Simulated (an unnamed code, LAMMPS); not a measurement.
# Zn2+ BF4- in dimethoxyethane and tetrahydrofuran at 540 K (85 atoms): cheaper and dearer calculations compared, part 3 of 3

One fixed geometry of Zn2+ BF4- in dimethoxyethane and tetrahydrofuran at 540 K (85 atoms) is solved on a ladder of settings. A setting counts as converged where the r.m.s. difference of forces stays under 1 % of the r.m.s. force.

unnamed code; Kohn-Sham DFT, PBE+D3(BJ), PAW (set soft_2), plane waves.

The cell: 20 C, 8 O, 46 H, 2 B, 8 F and 1 Zn. The network of contacts between molecules at the start is that of the classical potential that made the cell. The density was typed from a rule of thumb and may lie off the real one at this temperature. Only the Γ point is sampled in the main run, in a cell whose shortest periodic width is 10 Å.

So far. Step 7 (Support functions medium): Forces differ from the reference by 5.6 meV/Å r.m.s., 0.46 % of their size, within a tolerance of 1 %; the energy by -4.4 meV/atom and the pressure by -0.025 GPa. Step 8 (Cutoff 600 eV): Forces differ from the reference by 5.1 meV/Å r.m.s., 0.42 % of their size, within a tolerance of 1 %; the energy by -3.4 meV/atom and the pressure by -0.020 GPa.

### Step 9. K-mesh 2×2×2

A denser mesh tests the sampling of the Brillouin zone.

File input.yaml:

```yaml
crystal:
  lattice:
    - [10.20225, 0.0, 0.0]
    - [0.0, 10.20225, 0.0]
    - [0.0, 0.0, 10.20225]
  atoms:
    [... the 85 atom lines of step 3 ...]
kpoints:
  mp_grid: { grid: [2, 2, 2] }
hamiltonian:
  xc: pbe
  dispersion: d3bj
scf:
  occupations: { method: fixed }
output:
  forces: true
  stress: true
  populations: true
  dos:
    method: { smearing: { sigma: 0.1 } }
    de: 0.1
    projected: { site_lists: { B: [B], C: [C], F: [F], H: [H], O: [O] } }
  eigenvalues: true
```

On the command line:

```sh
dft run input.yaml --threads 4 --pin off --max-ram 8192MiB --backend cpu --events-out ev --progress --plain --runs-dir out
```

Numbers of over 12 decimals in the logs are rounded to 6 here.

What it wrote:

```text
[...]
Crystal: 85 atoms, lattice volume = 1061.910 Å³
Basis set: ecut = 420 eV, 20719 PW (Γ), exchange–correlation on 144×144×144 points (8 copies of the dense FFT grid, shifted against one another)
Bands: 209, of which v1, the nominal top of the filled ones, is band 124 counted from 1 (123 counted from 0)
Symmetry: 1 space group operations
[...]
k-points: 8
[...]
SCF iter   1: F=—  HF=-20391.730943 eV  |F-HF|=—  |Δ(HF+E_count)|=         —  Δρ=5.46e-3  dr2=5.76e-1  ethr=1.77e-3  ⟨swp⟩=5.0  Hψ=5803  notcnv=0  defer=661
[...]
SCF iter   9: F=—  HF=-20391.555284 eV  |F-HF|=—  |Δ(HF+E_count)|=   1.74e-7  Δρ=6.81e-6  dr2=4.39e-7  ethr=7.72e-10  ⟨swp⟩=2.0  Hψ=2024  notcnv=0  defer=664
SCF iter  10: F=-20391.555284 eV  HF=-20391.555284 eV  |F-HF|=2.78e-9  |Δ(HF+E_count)|=   2.57e-8  Δρ=1.95e-6  dr2=4.52e-8  ethr=4.03e-11  ⟨swp⟩=17.8  Hψ=14124  notcnv=0
SCF 1 converged in 10 iterations: F = -20391.555284 eV  dr2 = 4.52e-8
[...]
SCF converged after 10 iterations
Free energy (F): -20391.555284 eV
[...]
Internal energy: -20391.555284 eV  (E = F + TS)
E sigma→0 (E₀):  -20391.555284 eV
Fermi energy:    -1.216505 eV
[...]
Σ components = -20391.555284   (vs F -20391.555284, Δ=0.00e0)
--- Forces (eV/Å), atoms counted from 1 ---
  atom   1  C     -1.51222571    -1.06431746    -0.72466729
  atom   2  O     -0.82105274    -2.28232984     2.92872614
  atom   3  C     -0.58727476     0.52291519    -1.03043480
  atom   4  C      1.80426286    -1.28166350    -0.03663035
[...]
atom  85  Zn    -2.69360352    -1.06979918    -0.37027879
  max |Σ_I F_I| component: 9.96e-5 eV/Å
--- Stress (GPa, compression-positive) ---
        2.488672       1.644778      -0.986194
        1.644779       3.429709       0.294728
       -0.986192       0.294726       2.293096
  P = ⅓ Tr σ = 2.7372 GPa (27.372 kbar)
--- Band table (eV; the first three rows and the last of 8) ---
[...]
--- Löwdin populations: 85 sites ---
  site symbol       q [e]
     0      C      4.2249
     1      O      6.4128
     2      C      4.0788
[...]
84     Zn     10.4170
  spilling = 0.012091 (of n_electrons = 248.000000)
```

Elapsed: 1.8 min, on 4 threads of Arm Neoverse N1, shared host; peak memory 4.8 GiB.

Forces differ from the reference by 2.9 meV/Å r.m.s., 0.23 % of their size, well within a tolerance of 1 %.

### Step 10. Another try, on a changed input

The input is spoilt on purpose; the run shows how that looks.

This step: Kohn-Sham DFT, PBE+D3(BJ), PAW (set soft_2), localised support functions (low), truncated density matrix (unnamed code).

input.yaml, the sections that differ from step 9:

```yaml
kpoints:
  mp_grid: { grid: [1, 1, 1] }
scf:
  occupations: { method: fixed }
  eigensolver:
    kind:
      support_functions: { accuracy: low, density_matrix: { truncated: {} } }
  max_iter: 60
output:
  forces: true
  eigenvalues: true
  populations: true
# crystal, hamiltonian: as in step 9
```

What it wrote:

```text
Error: 2 input errors — fix all and re-run
  1. scf.eigensolver.kind.support_functions.density_matrix.truncated with output.eigenvalues: true / output.band_residual_tolerance — output.eigenvalues: true solves for levels over bands that are not computed with a truncated density matrix; leave output.eigenvalues out, or use density_matrix: full
  2. scf.eigensolver.kind.support_functions.density_matrix.truncated with output.populations / output.dos.projected / output.hubbard — populations and occupation matrices are of bands that are not computed with a truncated density matrix; use density_matrix: full
```

Run time: 0.04 s. Hardware: 4 threads; peak memory 0.032 GiB.

The run ended with an error.

The program's message: “Error: 2 input errors — fix all and re-run”

The fault in the input: levels asked of a truncated density matrix (support_functions.accuracy = "low" and support_functions.density_matrix.truncated = {}). The fix is to ask for no levels or populations, or keep the full density matrix.

### Step 11. The ladder side by side

Each row is set against the plane-wave reference (Kohn-Sham DFT, PBE+D3(BJ), PAW (set soft_2), plane waves; r.m.s. force component 1.23 eV/Å). Energies are set beside the reference only for runs with its functional, potentials and electron count. The program adds a Pulay correction for the finite basis to its stress, so pressure follows the cutoff otherwise than in a code without one. Times are for 4 threads of Arm Neoverse N1, shared host. The reference's time includes Bader charges, ELF and grids, which some other runs skip.

```csv
run,"Δ force, r.m.s. (meV/Å)",share of r.m.s. force (%),Δ energy (meV/atom),Δ pressure (GPa),Δ gap (eV),cycles,time,host memory (GiB)
reference,-,-,-,-,-,10,8.3 min,1.1
own harder PAW set (1050 eV),10.2,0.831,-,0.0072,0.003,16,87 s,4.0
functional LDA (no dispersion),287,23.4,-,-1.95,-0.255,11,16 s,1.00
functional HSE06+D3(BJ),208,16.9,-,-2.00,1.61,17,3 min,2.5
support functions medium,5.63,0.459,-4.37,-0.0248,4.0e-4,19,3.8 min,2.6
cutoff 600 eV,5.09,0.415,-3.43,-0.0204,7.0e-4,10,27 s,1.7
k-mesh 2×2×2,2.87,0.234,0.0221,0.0016,5.0e-4,10,1.8 min,4.8
```

### Step 12. The reference in detail

With the settings judged, the reference run is read for its physics.

Neighbours are counted within 1.34 Å (H-C), 1.85 Å (C-C), 1.73 Å (C-O), 1.72 Å (F-B), 2.17 Å (F-Zn), 2.20 Å (O-Zn).

Length of the force by element and coordination:

| element | coordination | atoms | mean length of the force (eV/Å) | spread | least | most |
| --- | --- | --- | --- | --- | --- | --- |
| B | all | 2 | 2.11 | 0.464 | 1.65 | 2.57 |
| C | all | 20 | 2.50 | 1.10 | 0.700 | 5.42 |
| F | all | 8 | 1.63 | 1.09 | 0.282 | 3.26 |
| F | 1 | 7 | 1.48 | 1.08 | 0.282 | 3.26 |
| F | 2 | 1 | 2.72 | 0 | 2.72 | 2.72 |
| H | all | 46 | 1.32 | 0.832 | 0.338 | 4.37 |
| O | all | 8 | 2.63 | 1.47 | 0.497 | 5.69 |
| O | 2 | 4 | 1.86 | 0.802 | 0.497 | 2.52 |
| O | 3 | 4 | 3.41 | 1.58 | 1.34 | 5.69 |
| Zn | all | 1 | 2.91 | 0 | 2.91 | 2.91 |

Löwdin charges by element and coordination (they lack the spilled electrons, 0.035 e an atom on average):

```csv
element,coordination,atoms,mean charge (e),spread,least,most
B,all,2,0.898,0.0048,0.893,0.903
C,all,20,-0.158,0.0831,-0.272,-0.0457
F,all,8,-0.394,0.0267,-0.441,-0.353
F,1,7,-0.387,0.0213,-0.422,-0.353
F,2,1,-0.441,0,-0.441,-0.441
H,all,46,0.194,0.0258,0.129,0.242
O,all,8,-0.375,0.0341,-0.425,-0.330
O,2,4,-0.343,0.0094,-0.357,-0.330
O,3,4,-0.407,0.0149,-0.425,-0.384
Zn,all,1,1.58,0,1.58,1.58
```

Bader charges by element and coordination:

| element | coordination | atoms | mean Bader charge (e) | spread | least | most |
| --- | --- | --- | --- | --- | --- | --- |
| B | all | 2 | 2.46 | 0.0046 | 2.45 | 2.46 |
| C | all | 20 | 0.335 | 0.181 | -0.0435 | 0.515 |
| F | all | 8 | -0.847 | 0.0141 | -0.859 | -0.814 |
| F | 1 | 7 | -0.852 | 0.0067 | -0.859 | -0.840 |
| F | 2 | 1 | -0.814 | 0 | -0.814 | -0.814 |
| H | all | 46 | 0.0471 | 0.0304 | -0.0204 | 0.127 |
| O | all | 8 | -1.06 | 0.0441 | -1.11 | -0.967 |
| O | 2 | 4 | -1.04 | 0.0504 | -1.11 | -0.967 |
| O | 3 | 4 | -1.08 | 0.0244 | -1.10 | -1.04 |
| Zn | all | 1 | 1.45 | 0 | 1.45 | 1.45 |

States in the cell by windows of 1 eV, zero at the Fermi level; the larger projections on atomic orbitals stand beside the total:

```
from (eV)  to (eV)  total   C p  H s   F p  O p
      -10       -9    8.6   2.4  2.0   0.4  1.2
       -9       -8    9.4   3.8  1.5   0.2  2.6
       -8       -7   12.4   3.8  1.4   2.7  2.5
       -7       -6   25.1   9.1  3.6   4.2  4.1
       -6       -5   30.8  11.7  5.2   5.6  4.1
       -5       -4   18.8   7.0  3.6   4.2  1.9
       -4       -3   26.5  10.3  4.4   9.4  1.2
       -3       -2   27.1   5.5  4.0  10.8  5.4
       -2       -1   12.1   1.6  1.7   4.1  4.1
       -1        0    9.0   0.7  1.2   1.9  5.0
        0        1    1.0   0.1  0.2   0.0  0.6
        1        3    0.0   0.0  0.0   0.0  0.0
        3        4    0.5   0.1  0.1   0.0  0.0
        4        5    8.9   1.9  2.5   0.0  0.2
```

With fixed occupations the program's Fermi level is the highest filled level; weight inside the gap is the broadening of levels at its edges.

Between -26 and -10 eV lie 67 more states.

Not all projections were asked for or kept, so they needn't add up to the total.

The levels nearest the highest filled one (over half full), pooled over k-points and spins:

```csv
level less the highest filled one (eV),occupation
-1.27,2
-0.800,2
-0.565,2
-0.324,2
-0.245,2
0,2
4.08,0
4.34,0
4.80,0
4.85,0
4.94,0
5.18,0
```

Valence density in the bc plane at fractional x = 0.195, with atoms of C and H and O and F and Zn within 0.2 Å of it. It is the smooth field of the valence electrons, not physical close to the nuclei.

Values in e/Å³, 13 rows by 16 columns, each cell a mean:
```
 2  3  1  1  0  0  0  0  0  1  2  1  2  1  5  3
 0  0  0  1  1  0  0  0  0  0  1  0  0  1 11  7
 0  0  0  0  0  0  0  0  0  0  0  0  0  1  2  0
 0  0  0  0  0  0  0  0  0  0  0  1  1  3  5  1
 1  0  0  0  0  0  0  0  0  0  0  1  1  1  1  1
 0  0  0  1  2  0  0  0  0  0  0  0  1  1  1  1
 0  0  0  3  8  1  0  0  0  0  0  1  2  1  2  1
 0  0  0  0  1  0  0  0  0  0  0  0  0  0  1  1
 0  0  0  0  0  0  0  0  0  0  0  0  0  0  0  0
 0  0  0  0  0  0  0  0  0  0  0  0  0  0  0  0
 1  1  1  0  0  0  0  0  0  0  0  0  0  0  0  0
 1  2  1  0  0  0  0  0  0  0  0  0  0  0  0  0
 2  4  1  0  0  0  0  0  1  1  1  1  3  1  0  0
```
Columns run along b (10.2 Å), rows up along c (10.2 Å). Atoms in or near the plane, at fractional coordinates: C at (0.63, 0.96), H at (0.55, 0.03), O at (0.06, 0.99), C at (0.10, 0.13), H at (0.24, 0.88), H at (0.00, 0.19), C at (0.93, 0.50), O at (0.88, 0.73), F at (0.26, 0.50), Zn at (0.92, 0.90).

Electrostatic potential energy in the bc plane at fractional x = 0.195, with atoms of C and H and O and F and Zn within 0.2 Å of it. With pseudopotentials it is smooth inside the atoms' cores, unlike the true potential.

Values in eV, 13 rows by 16 columns, each cell a mean:
```
-23 -29  -8  -4   0   3   3   3  -1 -30 -46 -21 -25 -13 -30 -27
 -7   0   0 -13 -16   2   3   3   2  -4 -10  -1   0 -13 -38 -35
  0   2   3   2   2   4   4   4   3   3   2   2   1  -6 -19  -8
  0   1   3   4   5   5   5   5   4   3  -7 -11 -15 -28 -45 -13
 -8  -2   3   5   5   5   5   5   5   3  -2 -15 -38 -13 -13 -24
 -1   3   5  -1  -9   3   5   5   5   4   3  -4 -27 -15 -13 -16
 -1   4   5 -20 -42  -6   5   5   5   5   3  -6 -38 -24 -37 -39
  3   4   5   3  -2   4   5   5   5   4   4   2   0   0  -5  -6
  3   4   4   5   5   5   5   4   4   3   4   4   3   3   2   2
 -2   2   2   3   4   4   4   4   2   1   3   4   3   3   3   0
-28 -27 -14   0   3   3   3   3   3   3   3   3   3   3   2  -9
-11 -41 -23   0   1  -2   2   2   0   1   2   3   3   3   2   1
-23 -35  -7   0   1  -1   2   2 -19 -22 -15 -14 -28  -5  -1  -2
```
Columns run along b (10.2 Å; values clipped at the 3rd and 97th percentile), rows up along c (10.2 Å). Atoms in or near the plane, at fractional coordinates: C at (0.63, 0.96), H at (0.55, 0.03), O at (0.06, 0.99), C at (0.10, 0.13), H at (0.24, 0.88), H at (0.00, 0.19), C at (0.93, 0.50), O at (0.88, 0.73), F at (0.26, 0.50), Zn at (0.92, 0.90).

Mean Löwdin charges: B +0.90, C -0.16, F -0.39, H +0.19, O -0.38, Zn +1.58 e (they miss 1.2 % of the electrons, so they add up to more than the cell's charge). Mean Bader charges: B +2.46, C +0.34, F -0.85, H +0.05, O -1.06, Zn +1.45 e.

### Step 13. Distances and neighbours

Bonds and neighbours are counted at the geometry of the runs.

Density 1.02 g/cm³, 12.49 Å³ an atom.

Pair distribution functions g(r), in bins of 0.2 Å:

```
r (Å)  total   H-H   H-C   H-F   H-O   H-B  H-Zn
 1.00   2.17  0.00  8.50  0.00  0.00  0.00  0.00
 1.20   2.28  0.00  8.95  0.00  0.00  0.00  0.00
 1.40   1.61  0.00  0.00  0.00  0.00  0.00  0.00
 1.60   0.51  0.92  0.00  0.00  0.00  0.00  0.00
 1.80   0.99  2.88  0.00  0.00  0.00  0.00  0.00
 2.00   1.12  0.51  1.21  0.00  6.21  0.00  0.00
 2.20   1.43  0.98  1.99  0.00  3.95  0.00  0.00
 2.40   1.16  1.48  0.88  0.20  0.00  0.00  0.00
 2.60   1.13  1.26  1.22  1.52  1.71  0.00  1.39
 2.80   0.73  0.86  0.64  1.17  1.04  0.00  0.00
 3.00   0.79  1.15  0.88  0.65  0.52  0.00  2.01
 3.20   1.08  0.98  1.47  0.79  0.90  0.90  7.16
 3.40   0.78  0.56  0.72  0.90  1.19  2.41  0.83
 3.60   0.79  1.02  0.54  1.15  0.45  1.41  0.68
 3.80   0.95  0.83  0.70  1.18  0.88  1.60  2.46
 4.00   0.96  0.95  1.15  0.86  0.64  2.00  1.16
 4.20   1.04  1.15  0.91  1.51  0.90  0.77  0.00
 4.40   0.97  0.92  0.83  1.01  1.19  0.71  0.48
 4.60   1.02  0.75  0.98  1.08  1.25  1.53  1.30
 4.80   0.99  1.12  0.90  1.05  1.10  1.18  0.39
 5.00   0.98  0.91  0.94  1.19  0.84  1.27  1.45
```

Bonds by pair of elements; cutoffs follow the first minimum of g(r), held within bounds set by covalent radii, and pairs that aren't listed don't count as bonded:

```csv
pair A-B,cutoff (Å),bonds,mean length (Å),spread (Å),shortest (Å),B about A,A about B
H-C,1.34,46,1.10,0.037,1.00,1,2.3
C-C,1.85,9,1.52,0.056,1.43,0.9,0.9
C-O,1.73,16,1.43,0.029,1.39,0.8,2
F-B,1.72,8,1.40,0.029,1.37,1,4
F-Zn,2.17,1,1.77,0,1.77,0.125,1
O-Zn,2.2,4,1.90,0.136,1.75,0.5,4
```

How many atoms have how many bonded neighbours:

```
element  mean   1  2  3   4  5
      B     4   0  0  0   2  0
      C     4   0  0  0  20  0
      F  1.12   7  1  0   0  0
      H     1  46  0  0   0  0
      O   2.5   0  4  4   0  0
     Zn     5   0  0  0   0  1
```

Rings of the network by King's shortest-path rule, up to 12 atoms, one path for each pair of neighbours; H, halogens, alkali and alkaline-earth atoms are left out, and the last column divides by all other atoms, bonded or not:

```
ring size (atoms)  rings  per network atom
                5      3             0.097
```

Counting bonds as in the table, all B atoms have 4, all C atoms have 4, 88 % of F atoms have 1 and all H atoms have 1 bonded neighbour. All rings counted have 5 atoms.

The surroundings of O52, which bears the longest force, nearest first, numbered as they follow in the input and with coordinates relative to it.

| atom | x | y | z | distance (Å) | bonds | Löwdin charge (e) | Fx | Fy | Fz (eV/Å) |
| --- | --- | --- | --- | --- | --- | --- | --- | --- | --- |
| O52 | 0.00 | 0.00 | 0.00 | 0.00 | 3 | -0.43 | -0.38 | 4.54 | 3.41 |
| C53 | -0.03 | 0.31 | 1.41 | 1.44 | 4 | -0.08 | 2.92 | -3.81 | 2.52 |
| C51 | 0.67 | 1.18 | -0.52 | 1.45 | 4 | -0.07 | 1.42 | 0.25 | -3.75 |
| Zn85 | -0.05 | -1.47 | -0.94 | 1.75 | 5 | 1.58 | -2.69 | -1.06 | -0.37 |
| H58 | 1.40 | 0.67 | -1.20 | 1.96 | 1 | 0.19 | 0.14 | 1.22 | 0.39 |
| H60 | -0.72 | 0.97 | 1.74 | 2.12 | 1 | 0.23 | -3.49 | 1.96 | 0.33 |
| H61 | -0.09 | -0.63 | 2.05 | 2.15 | 1 | 0.18 | -0.11 | 0.72 | -1.07 |
| H59 | 0.01 | 1.82 | -1.15 | 2.15 | 1 | 0.21 | -0.07 | -0.73 | 0.14 |

The column of bonds counts only the pairs H-C within 1.34 Å, C-C within 1.85 Å, C-O within 1.73 Å, F-B within 1.72 Å, F-Zn within 2.17 Å, O-Zn within 2.20 Å; other neighbours, such as metal atoms beside each other in a compound, aren't counted, and periodic images can show an atom twice.

### Step 14. Summary of results

| Quantity | Value |
| --- | --- |
| free energy per atom | -239.9007 eV/atom |
| pressure | 2.736 GPa |
| r.m.s. force component | 1.226 eV/Å |
| gap (highest filled to lowest empty level) | 4.083 eV |
| wall time of the 7 DFT runs | 19 min |

**Reading.** Tightening the reference moves its forces by 0.42 % with a cutoff of 600 eV and 0.23 % with the k-mesh 2×2×2, within the tolerance. Of the other numerical variants, support functions medium (0.46 %) stays within 1 % of the reference. Among the changes of functional, dispersion, potentials or spin set against this reference, functional LDA (no dispersion) moves the forces most, by 287 meV/Å r.m.s. (23 %). In energy the support functions at preset levels lie below plane waves at 420 eV. Their grid holds more waves than that cutoff, so part of the difference is likely the reference's own basis error. The gap changes by +1.61 eV with HSE06 (besides, the parameters of the dispersion term change with the functional).

The highest filled and lowest empty levels differ by 4.08 eV (at Γ alone); a semilocal functional tends to put such gaps too low. In a disordered cell it changes from sample to sample and from frame to frame. Counting bonds as in the table, all B atoms have 4, all C atoms have 4, 88 % of F atoms have 1 and all H atoms have 1 bonded neighbour.

What to keep in mind: The force components of 1.2 eV/Å r.m.s. hold both thermal displacement and the mismatch between the potential that made the cell and DFT, above all in bond lengths inside molecules. The pressure of 2.7 GPa is that of one thermal frame, in which the classical model's bond lengths enter as well as the volume, without the kinetic term and with the strain of bonds inside molecules.

[Logs are printed without paths, hosts, clocks, repeated set-up lines and the standing remarks that a program may print on its own settings, such as how far it seeks lower states.]

[Hosts, paths, dates, database ids (printed as entryN), source tags and the programs' standing remarks are cut or masked in the printed files.]
